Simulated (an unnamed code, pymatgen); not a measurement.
# Powder indexing, worked

A single-phase powder gives the lines below with X-rays of λ = 0.8266 Å. It contains As and Mg. Its calculated density is 3.05 g/cm³.

Simulated with pymatgen: kinematic powder X-ray diffraction, neutral independent atoms without anomalous dispersion, Lorentz-polarisation factor of an unpolarised beam without monochromator; no thermal factor. Listed are lines of intensity 2 or more between 2° and 45°.

```
2θ (°)      I
 9.227   13.9
12.887   36.1
16.016   14.4
18.011   31.9
18.514   22.3
20.272    4.1
20.611  100.0
24.192    9.7
24.574    2.1
25.942   17.4
26.211   11.9
27.926    3.2
28.741    4.3
30.636    2.2
32.357   17.8
33.072   24.9
33.431    3.8
34.961    4.9
36.488    4.0
36.949    4.3
37.276   22.3
37.535    2.7
38.673   14.7
40.078    2.2
41.216    3.9
41.929    3.7
42.106    2.6
43.819    2.4
```

Q: What are the crystal system, the lattice parameters and the possible space groups?

A cell with hexagonal axes accounts for every line: 1/d² = 4(h² + hk + k²)/(3a²) + l²/c². Least squares over the listed lines gives 4/(3a²) = 0.037874 and 1/c² = 0.035860 Å⁻².

| 2θ (°) | 1/d² obs | hkl | 1/d² calc |
| --- | --- | --- | --- |
| 9.227 | 0.03787 | 100 | 0.03787 |
| 12.887 | 0.07373 | 101 | 0.07373 |
| 16.016 | 0.11362 | 110 | 0.11362 |
| 18.011 | 0.14344 | 002 | 0.14344 |
| 18.514 | 0.15149 | 200 | 0.15150 |
| 20.272 | 0.18131 | 102 | 0.18131 |
| 20.611 | 0.18736 | 201 | 0.18736 |
| 24.192 | 0.25707 | 112 | 0.25706 |
| 24.574 | 0.26512 | 210 | 0.26512 |
| 25.942 | 0.29494 | 202 | 0.29493 |
| 26.211 | 0.30098 | 211 | 0.30098 |
| 27.926 | 0.34085 | 300 | 0.34086 |
| 28.741 | 0.36061 | 103 | 0.36061 |
| 30.636 | 0.40856 | 212 | 0.40856 |
| 32.357 | 0.45449 | 220 | 0.45449 |
| 33.072 | 0.47423 | 203 | 0.47423 |
| 33.431 | 0.48429 | 302 | 0.48430 |
| 34.961 | 0.52822 | 311 | 0.52822 |
| 36.488 | 0.57377 | 004 | 0.57376 |
| 36.949 | 0.58785 | 213 | 0.58786 |
| 37.276 | 0.59793 | 222 | 0.59793 |
| 37.535 | 0.60597 | 400 | 0.60598 |
| 38.673 | 0.64184 | 401 | 0.64184 |
| 40.078 | 0.68738 | 114 | 0.68738 |
| 41.216 | 0.72525 | 204 | 0.72525 |
| 41.929 | 0.74942 | 402 | 0.74942 |
| 42.106 | 0.75547 | 321 | 0.75546 |
| 43.819 | 0.81511 | 313 | 0.81510 |

Cell: a = 5.9334 Å, c = 5.2807 Å; volume 161.0 Å³.

In the true structure no condition holds for general hkl: the lattice is primitive. Further conditions: hhl: l=2n (conditions on zones mark glide planes, those on rows screw axes). Absences alone leave P31c, P-31c, P6_3mc, P-62c and P6_3/mmc; intensities must choose among them.

The cell's mass is ρV/1.6605 = 296 u, which 2 × Mg3As (147.84 u each) matches.

The structure behind the pattern is Mg3As in P6_3/mmc (no. 194):

| site | atom | x | y | z |
| --- | --- | --- | --- | --- |
| 2c | As | 1/3 | 2/3 | 1/4 |
| 6h | Mg | 0.8321 | 0.6643 | 1/4 |

A made-up structure: cell and coordinates come from a r2SCAN relaxation of a made-up starting structure.

Run times and hardware (Mg3As), all on 4 threads of Intel Xeon Platinum 8488C (Sapphire Rapids), shared host:

| program | run | level | atoms | k-mesh | cutoff | wall time |
| --- | --- | --- | --- | --- | --- | --- |
| pymatgen | X-ray powder pattern | – | – | – | – | 1.7 s |
| unnamed code | cell relaxation | r2SCAN | 8 | 5×5×5 | 500 eV | 18 s |

[Logs are printed without paths, hosts, clocks, repeated set-up lines and the standing remarks that a program may print on its own settings, such as how far it seeks lower states.]

[A formula made up here can match a known compound.]
